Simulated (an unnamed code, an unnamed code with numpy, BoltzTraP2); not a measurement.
# Band extrema and thermoelectric coefficients of LiLuSe2 (invented, CuAu-ordered zincblende type), part 2 of 2

Wanted: the gap, valleys, effective masses and constant-relaxation-time transport of LiLuSe2 (invented, CuAu-ordered zincblende type).

unnamed code; DFT PBE, scalar-relativistic, plane waves, PAW.

So far, gap on the ground-state mesh (eV): step 2 (a first look on a coarse mesh) 2.62; step 3 (relaxation) 2.95; step 6 (band mesh and path) 2.95.

## Step 10: Boltzmann transport at constant relaxation time

Boltzmann transport with one relaxation time: doping only moves the chemical potential, and τ drops out of the Seebeck and Hall coefficients.

This step: DFT PBE, scalar-relativistic, plane waves, PAW (unnamed code with numpy post-processing).

Numbers from this step:

```yaml
hole_density_of_states_mass_at_300_k: 3.66 m_e, all valleys
electron_density_of_states_mass_at_300_k: 2.55 m_e, all valleys; rough where light
gap_used: 2.926 eV
```

Rigid bands, constant relaxation time; rows that the mesh does not resolve are left out; y agrees with x. Transport, by row, the first 40 of 48 rows:

```csv
T (K),"doping (cm^-3, + holes)",mu - E_VBM (eV),S x (uV/K),S z (uV/K),sigma/tau x (1/(Ω m s)),sigma/tau z (1/(Ω m s)),kappa_e/tau x (W/(m K s)),kappa_e/tau z (W/(m K s)),S² sigma/tau x (W/(m K² s)),S² sigma/tau z (W/(m K² s)),"R_H, B along z (cm³/C)",Lorenz number (1e-8 V²/K²),conductivity mass (m_e),minority/majority carriers,mean S with tau ~ 1/DOS (uV/K)
300,-1.00e21,3.085,-69.5,-50.4,2.27e19,2.48e19,1.58e14,1.65e14,1.10e11,6.29e10,-0.00628,2.29,1.21,2.60e-53,-41.8
300,-3.00e20,2.982,-143.8,-120.8,5.63e18,8.16e18,3.56e13,4.58e13,1.16e11,1.19e11,-0.0236,2.01,1.31,4.60e-51,-115.8
300,-1.00e20,2.934,-227.1,-207.1,1.76e18,2.78e18,1.07e13,1.40e13,9.09e10,1.19e11,-0.0747,1.87,1.34,8.90e-50,-197.2
300,-3.00e19,2.897,-325.6,-308.3,5.23e17,8.43e17,3.11e12,4.05e12,5.55e10,8.01e10,-0.251,1.81,1.34,1.30e-48,-294.3
300,-1.00e19,2.866,-418.5,-402.3,1.74e17,2.82e17,1.03e12,1.33e12,3.05e10,4.56e10,-0.754,1.79,1.34,1.20e-47,-386.7
300,-3.00e18,2.835,-521.7,-505.8,5.23e16,8.46e16,3.07e11,3.99e11,1.42e10,2.16e10,-2.51,1.78,1.34,1.40e-46,-489.6
300,-1.00e18,2.806,-616.1,-600.4,1.74e16,2.82e16,1.02e11,1.33e11,6.62e9,1.02e10,-7.54,1.78,1.34,1.30e-45,-584
300,-1.00e17,2.747,-814.5,-798.8,1.74e15,2.82e15,1.02e10,1.33e10,1.16e9,1.80e9,-75.4,1.78,1.34,1.30e-43,-782.3
300,1.00e17,0.1931,863.9,856,1.22e15,1.28e15,7.35e9,6.93e9,9.12e8,9.39e8,98.2,1.94,2.27,1.30e-43,805.2
300,1.00e18,0.1336,665.5,657.7,1.22e16,1.28e16,7.36e10,6.93e10,5.41e9,5.54e9,9.81,1.94,2.27,1.30e-45,606.8
300,3.00e18,0.1051,570.9,563.1,3.66e16,3.84e16,2.21e11,2.08e11,1.19e10,1.22e10,3.27,1.94,2.27,1.40e-46,512.3
300,1.00e19,0.0736,467.6,459.7,1.22e17,1.28e17,7.37e11,6.94e11,2.67e10,2.71e10,0.98,1.94,2.27,1.20e-47,409
300,3.00e19,0.0442,374,366,3.66e17,3.83e17,2.22e12,2.09e12,5.12e10,5.13e10,0.326,1.95,2.27,1.30e-48,315.7
300,1.00e20,0.0096,273.9,265.6,1.22e18,1.27e18,7.52e12,7.02e12,9.14e10,8.95e10,0.0966,1.98,2.28,1.00e-49,216.4
300,3.00e20,-0.0283,189.4,179.9,3.63e18,3.73e18,2.34e13,2.14e13,1.30e11,1.21e11,0.0312,2.07,2.31,8.10e-51,133.1
300,1.00e21,-0.0878,116.2,102.2,1.18e19,1.15e19,8.24e13,7.08e13,1.59e11,1.20e11,0.00847,2.24,2.41,2.40e-52,56.7
600,-1.00e21,3.072,-128.3,-94,2.33e19,2.32e19,3.08e14,2.58e14,3.84e11,2.05e11,-0.00638,2.08,1.21,9.10e-27,-80.1
600,-3.00e20,2.956,-217.9,-183.5,6.30e18,7.64e18,7.81e13,7.46e13,2.99e11,2.57e11,-0.0223,1.9,1.25,2.90e-25,-172.6
600,-1.00e20,2.883,-308.8,-274.9,2.02e18,2.60e18,2.45e13,2.41e13,1.93e11,1.97e11,-0.0686,1.83,1.27,3.50e-24,-263.8
600,-3.00e19,2.816,-411.1,-377.6,5.98e17,7.87e17,7.19e12,7.12e12,1.01e11,1.12e11,-0.23,1.81,1.28,4.40e-23,-366.1
600,-1.00e19,2.757,-505.4,-472,1.99e17,2.63e17,2.38e12,2.36e12,5.08e10,5.86e10,-0.693,1.8,1.28,4.00e-22,-460.3
600,-3.00e18,2.694,-609,-575.7,5.95e16,7.89e16,7.13e11,7.08e11,2.21e10,2.62e10,-2.31,1.8,1.28,4.50e-21,-563.9
600,-1.00e18,2.638,-703.6,-670.3,1.98e16,2.63e16,2.37e11,2.36e11,9.82e9,1.18e10,-6.94,1.79,1.28,4.10e-20,-658.6
600,-1.00e17,2.518,-902,-868.7,1.98e15,2.63e15,2.37e10,2.36e10,1.61e9,1.99e9,-69.4,1.79,1.28,4.10e-18,-857
600,1.00e17,0.4483,974.4,949.9,1.12e15,1.04e15,1.26e10,9.33e9,1.07e9,9.37e8,84.6,1.76,2.57,4.10e-18,893.1
600,1.00e18,0.3292,776,751.5,1.12e16,1.04e16,1.26e11,9.33e10,6.77e9,5.86e9,8.46,1.76,2.57,4.10e-20,694.7
600,3.00e18,0.2723,681.3,656.8,3.37e16,3.11e16,3.79e11,2.80e11,1.57e10,1.34e10,2.82,1.76,2.57,4.50e-21,600.1
600,1.00e19,0.2099,577.7,553.2,1.12e17,1.04e17,1.26e12,9.32e11,3.75e10,3.17e10,0.845,1.76,2.57,4.10e-22,496.5
600,3.00e19,0.1526,483.5,458.9,3.37e17,3.10e17,3.79e12,2.79e12,7.87e10,6.53e10,0.281,1.76,2.58,4.50e-23,402.2
600,1.00e20,0.0885,381.2,356.3,1.12e18,1.03e18,1.26e13,9.26e12,1.63e11,1.30e11,0.0837,1.76,2.59,3.90e-24,299.8
600,3.00e20,0.0266,290.6,264.9,3.33e18,3.00e18,3.73e13,2.73e13,2.81e11,2.11e11,0.0274,1.76,2.63,3.90e-25,208.9
600,1.00e21,-0.0515,199,171.3,1.07e19,9.21e18,1.18e14,8.55e13,4.25e11,2.70e11,0.0077,1.75,2.75,2.60e-26,117
900,-1.00e21,3.049,-171.6,-126.8,2.38e19,2.11e19,4.40e14,3.04e14,7.00e11,3.39e11,-0.00635,1.92,1.23,1.10e-17,-111.4
900,-3.00e20,2.911,-266.8,-222.5,6.73e18,6.95e18,1.22e14,9.12e13,4.79e11,3.44e11,-0.0217,1.82,1.24,2.10e-16,-208.3
900,-1.00e20,2.813,-359.2,-315.2,2.19e18,2.37e18,3.93e13,3.01e13,2.83e11,2.36e11,-0.0659,1.79,1.25,2.20e-15,-301.3
900,-3.00e19,2.715,-462.2,-418.3,6.53e17,7.18e17,1.16e13,8.99e12,1.39e11,1.26e11,-0.221,1.77,1.25,2.60e-14,-404.4
900,-1.00e19,2.629,-556.7,-512.8,2.17e17,2.40e17,3.87e12,2.99e12,6.73e10,6.31e10,-0.663,1.77,1.25,2.40e-13,-498.9
900,-3.00e18,2.535,-660.3,-616.5,6.51e16,7.20e16,1.16e12,8.97e11,2.84e10,2.74e10,-2.21,1.77,1.25,2.70e-12,-602.6
900,-1.00e18,2.45,-755,-711.2,2.17e16,2.40e16,3.86e11,2.99e11,1.24e10,1.21e10,-6.64,1.77,1.25,2.40e-11,-697.3
900,-1.00e17,2.271,-953.4,-909.6,2.17e15,2.40e15,3.86e10,2.99e10,1.97e9,1.99e9,-66.4,1.77,1.25,2.40e-9,-895.7
```

Mean of the diagonal. Table of Seebeck coefficient by p-type doping:

| p-type doping (cm^-3) | 300 K (μV/K) | 600 K (μV/K) | 900 K (μV/K) |
| --- | --- | --- | --- |
| 1.0e17 | 861 | 966 | 1019 |
| 1.0e18 | 663 | 768 | 820 |
| 3.0e18 | 568 | 673 | 726 |
| 1.0e19 | 465 | 570 | 622 |
| 3.0e19 | 371 | 475 | 528 |
| 1.0e20 | 271 | 373 | 424 |
| 3.0e20 | 186 | 282 | 331 |
| 1.0e21 | 112 | 190 | 232 |

The density of states has structure finer than the step of the table below, so its rows give means over 0.1 eV, whole bins alone (the curve runs from -1.5 to 4.42 eV). Peaks (eV: height): -1.12: 6.33, -0.80: 14.0, -0.64: 9.26, -0.42: 11.5, -0.24: 8.48, 3.86: 5.11.

Table of density of states by energy, zero at the valence-band maximum; means over each step:

energy (eV), density of states (states/eV/cell) and a bar:
```
     -1.4        2.0 #####
     -1.3        3.8 ##########
     -1.2        4.4 ############
     -1.1        6.0 ################
     -1.0        5.3 ##############
     -0.9        6.0 ################
     -0.8       11.3 ##############################
     -0.7        5.4 ##############
     -0.6        6.6 ##################
     -0.5        6.8 ##################
     -0.4        8.7 #######################
     -0.3        7.2 ###################
     -0.2        5.8 ################
     -0.1        2.0 #####
      0.0        0.4 #
      0.1        0.0 
      0.2        0.0 
      0.3        0.0 
      0.4        0.0 
      0.5        0.0 
      0.6        0.0 
      0.7        0.0 
      0.8        0.0 
      0.9        0.0 
      1.0        0.0 
      1.1        0.0 
      1.2        0.0 
      1.3        0.0 
      1.4        0.0 
      1.5        0.0 
      1.6        0.0 
      1.7        0.0 
      1.8        0.0 
      1.9        0.0 
      2.0        0.0 
      2.1        0.0 
      2.2        0.0 
      2.3        0.0 
      2.4        0.0 
      2.5        0.0 
      2.6        0.0 
      2.7        0.0 
      2.8        0.0 
      2.9        0.1 
      3.0        0.7 ##
      3.1        1.0 ###
      3.2        1.4 ####
      3.3        1.9 #####
      3.4        2.4 ######
      3.5        2.8 #######
      3.6        3.2 #########
      3.7        4.4 ############
      3.8        4.9 #############
      3.9        4.5 ############
      4.0        3.4 #########
      4.1        2.8 ########
      4.2        2.7 #######
      4.3        3.5 #########
```

Settings: bands on 14×14×10 points, 1384 star functions (5 a point), sums on 81×81×60; no shift of the gap.

The thermal density-of-states mass of electrons, 2.5 mₑ, agrees with 2.4 mₑ from the curvature and the valley count.

## Step 11: BoltzTraP2

BoltzTraP2 reads the same dense bands, as an independent check.

This step: DFT PBE, scalar-relativistic, plane waves, PAW; rigid bands, constant relaxation time (BoltzTraP2 26.3.1).

Launch:

```
$ btp2 -vv -n 2 interpolate -m 5 -e -0.12 -E 0.12 boltztrap.boltztrap
$ btp2 -vv -n 2 integrate interpolation.bt2 250:800:250
```

It took 3.9 s on 2 threads of Arm Neoverse V2, shared host; peak memory 0.68 GiB.

Resolved: 1.6 or more steps of the interpolation mesh to the thermal or Fermi wavevector, and some 400 points in the thermal shell; interpolated between the rows of .condtens and .halltens to the stated doping; y agrees with x. Transport, by row:

| T (K) | doping (cm^-3, + holes) | mu - E_VBM (eV) | S x (uV/K) | S z (uV/K) | sigma/tau x (1/(Ω m s)) | sigma/tau z (1/(Ω m s)) | kappa_e/tau x (W/(m K s)) | kappa_e/tau z (W/(m K s)) | R_H xyz, B along z (cm³/C) | resolved by the mesh |
| --- | --- | --- | --- | --- | --- | --- | --- | --- | --- | --- |
| 250 | -1.00e21 | 3.086 | -55.9 | -42 | 2.28e19 | 2.50e19 | 1.33e14 | 1.42e14 | -0.00626 | yes |
| 250 | -3.00e20 | 2.985 | -129.2 | -105.1 | 5.34e18 | 8.11e18 | 2.96e13 | 4.08e13 | -0.0246 | yes |
| 250 | -1.00e20 | 2.94 | -204.3 | -185 | 1.68e18 | 2.84e18 | 8.82e12 | 1.24e13 | -0.0779 | yes |
| 250 | -3.00e19 | 2.907 | -300.6 | -283.7 | 5.03e17 | 8.76e17 | 2.52e12 | 3.61e12 | -0.261 | yes |
| 250 | -1.00e19 | 2.882 | -392.9 | -376.4 | 1.68e17 | 2.95e17 | 8.29e11 | 1.20e12 | -0.784 | yes |
| 250 | -1.00e18 | 2.831 | -590.2 | -573.9 | 1.69e16 | 2.97e16 | 8.23e10 | 1.19e11 | -7.84 | yes |
| 250 | 1.00e18 | 0.1051 | 638.6 | 632.3 | 1.23e16 | 1.31e16 | 6.01e10 | 6.02e10 | 10.1 | yes |
| 250 | 1.00e19 | 0.055 | 440.9 | 434.6 | 1.23e17 | 1.31e17 | 6.05e11 | 6.04e11 | 1.01 | yes |
| 250 | 3.00e19 | 0.0302 | 347.7 | 341.3 | 3.68e17 | 3.93e17 | 1.83e12 | 1.82e12 | 0.335 | yes |
| 250 | 1.00e20 | 2.00e-4 | 248.9 | 242.3 | 1.22e18 | 1.30e18 | 6.20e12 | 6.12e12 | 0.0989 | yes |
| 250 | 3.00e20 | -0.034 | 166.5 | 159.3 | 3.65e18 | 3.81e18 | 1.94e13 | 1.87e13 | 0.0317 | yes |
| 250 | 1.00e21 | -0.0912 | 96.7 | 87 | 1.19e19 | 1.17e19 | 6.96e13 | 6.31e13 | 0.00865 | yes |
| 500 | -1.00e21 | 3.078 | -110.5 | -80.8 | 2.32e19 | 2.38e19 | 2.59e14 | 2.34e14 | -0.00635 | yes |
| 500 | -3.00e20 | 2.967 | -198.4 | -165.9 | 6.06e18 | 7.82e18 | 6.27e13 | 6.71e13 | -0.0227 | yes |
| 500 | -1.00e20 | 2.902 | -287.9 | -255.3 | 1.92e18 | 2.68e18 | 1.95e13 | 2.16e13 | -0.0707 | yes |
| 500 | -3.00e19 | 2.845 | -389.5 | -357.2 | 5.67e17 | 8.12e17 | 5.71e12 | 6.37e12 | -0.239 | yes |
| 500 | -1.00e19 | 2.796 | -483.5 | -451.3 | 1.88e17 | 2.71e17 | 1.89e12 | 2.11e12 | -0.718 | yes |
| 500 | -1.00e18 | 2.696 | -681.5 | -649.5 | 1.88e16 | 2.72e16 | 1.88e11 | 2.11e11 | -7.19 | yes |
| 500 | 1.00e18 | 0.2599 | 747 | 726.6 | 1.16e16 | 1.13e16 | 1.17e11 | 9.12e10 | 8.84 | yes |
| 500 | 1.00e19 | 0.1604 | 548.9 | 528.5 | 1.16e17 | 1.13e17 | 1.18e12 | 9.13e11 | 0.883 | yes |
| 500 | 3.00e19 | 0.1124 | 454.8 | 434.3 | 3.49e17 | 3.38e17 | 3.53e12 | 2.74e12 | 0.294 | yes |
| 500 | 1.00e20 | 0.0583 | 353.1 | 332.2 | 1.16e18 | 1.12e18 | 1.18e13 | 9.09e12 | 0.0873 | yes |
| 500 | 3.00e20 | 0.0047 | 264 | 242 | 3.45e18 | 3.27e18 | 3.53e13 | 2.69e13 | 0.0284 | yes |
| 500 | 1.00e21 | -0.0661 | 177.1 | 151.8 | 1.12e19 | 9.98e18 | 1.14e14 | 8.46e13 | 0.00793 | yes |
| 750 | -1.00e21 | 3.062 | -151.9 | -111.5 | 2.36e19 | 2.22e19 | 3.78e14 | 2.85e14 | -0.00636 | yes |
| 750 | -3.00e20 | 2.936 | -245.3 | -204.5 | 6.53e18 | 7.31e18 | 1.00e14 | 8.47e13 | -0.022 | yes |
| 750 | -1.00e20 | 2.85 | -337.3 | -296.3 | 2.11e18 | 2.50e18 | 3.20e13 | 2.78e13 | -0.0674 | yes |
| 750 | -3.00e19 | 2.767 | -440.1 | -399.1 | 6.25e17 | 7.56e17 | 9.43e12 | 8.29e12 | -0.226 | yes |
| 750 | -1.00e19 | 2.695 | -534.4 | -493.5 | 2.08e17 | 2.52e17 | 3.13e12 | 2.76e12 | -0.68 | yes |
| 750 | -1.00e18 | 2.546 | -732.6 | -691.7 | 2.07e16 | 2.53e16 | 3.11e11 | 2.75e11 | -6.81 | yes |
| 750 | 1.00e18 | 0.439 | 807.4 | 780.2 | 1.05e16 | 9.09e15 | 1.25e11 | 9.07e10 | 8.03 | yes |
| 750 | 1.00e19 | 0.29 | 609.1 | 581.9 | 1.05e17 | 9.08e16 | 1.25e12 | 9.10e11 | 0.802 | yes |
| 750 | 3.00e19 | 0.2186 | 514.7 | 487.5 | 3.15e17 | 2.72e17 | 3.76e12 | 2.73e12 | 0.267 | yes |
| 750 | 1.00e20 | 0.1394 | 411.8 | 384.5 | 1.05e18 | 8.99e17 | 1.25e13 | 9.04e12 | 0.0796 | yes |
| 750 | 3.00e20 | 0.0644 | 319.6 | 292 | 3.11e18 | 2.64e18 | 3.68e13 | 2.67e13 | 0.0261 | yes |
| 750 | 1.00e21 | -0.026 | 223.1 | 195 | 1.00e19 | 8.14e18 | 1.16e14 | 8.39e13 | 0.00746 | yes |

## Step 12: What came out

```yaml
gap: 2.926 eV, indirect
valence_band_maximum: Z
conduction_band_minimum: k = (0.4, -0.5, 0)
electron_masses_m: 0.899, 0.935, 1.06
electron_valleys: 4
hole_masses_along_100_from_the_top_branch_down_m: 4.69, 0.69
hole_masses_along_001_from_the_top_branch_down_m: 2.02, 2.02
seebeck_coefficient_at_300_k_n_type_1e19_cm_minus3_x_y_z: -418, -418, -402 µV/K
seebeck_coefficient_at_300_k_p_type_1e19_cm_minus3_x_y_z: 468, 468, 460 µV/K
```

**Reading.** LiLuSe2 (invented, CuAu-ordered zincblende type) has an indirect gap of 2.93 eV at this level, from Z to k = (0.4, -0.5, 0), with conductivity masses of 0.96 mₑ (from the curvature) for electrons and 2.3 mₑ (thermal average) for holes. The thermal electron mass at 300 K is 1.3 mₑ, far from the curvature value, so the band is not a simple parabola over kT or further valleys take part. A second conduction valley lies only 0.203 eV higher and fills at high doping or temperature. The valence top is 2-fold degenerate, so holes have several branches whose masses depend on direction. At 1e20 cm⁻³ and 300 K the power factor over τ is about equal for electrons and holes. Between 1e17 and 1e18 cm⁻³ the Seebeck coefficient of holes falls by 198 µV/K, the (k/e) ln 10 = 198 µV/K a decade of a non-degenerate gas. Semilocal functionals usually give gaps that are too small, and light masses that are too light along with them. Spin–orbit coupling is left out, which can shift and split bands of the heavier elements. The structure was built on a prototype and is not known to exist; its stability against other structures was not tested.

[Launcher and loader lines and one remark on files are left out of these logs.]

[Logs are printed without paths, hosts, clocks, repeated set-up lines and the standing remarks that a program may print on its own settings, such as how far it seeks lower states.]

[Hosts, paths, dates, database ids (printed as entryN), source tags and the programs' standing remarks are cut or masked in the printed files.]
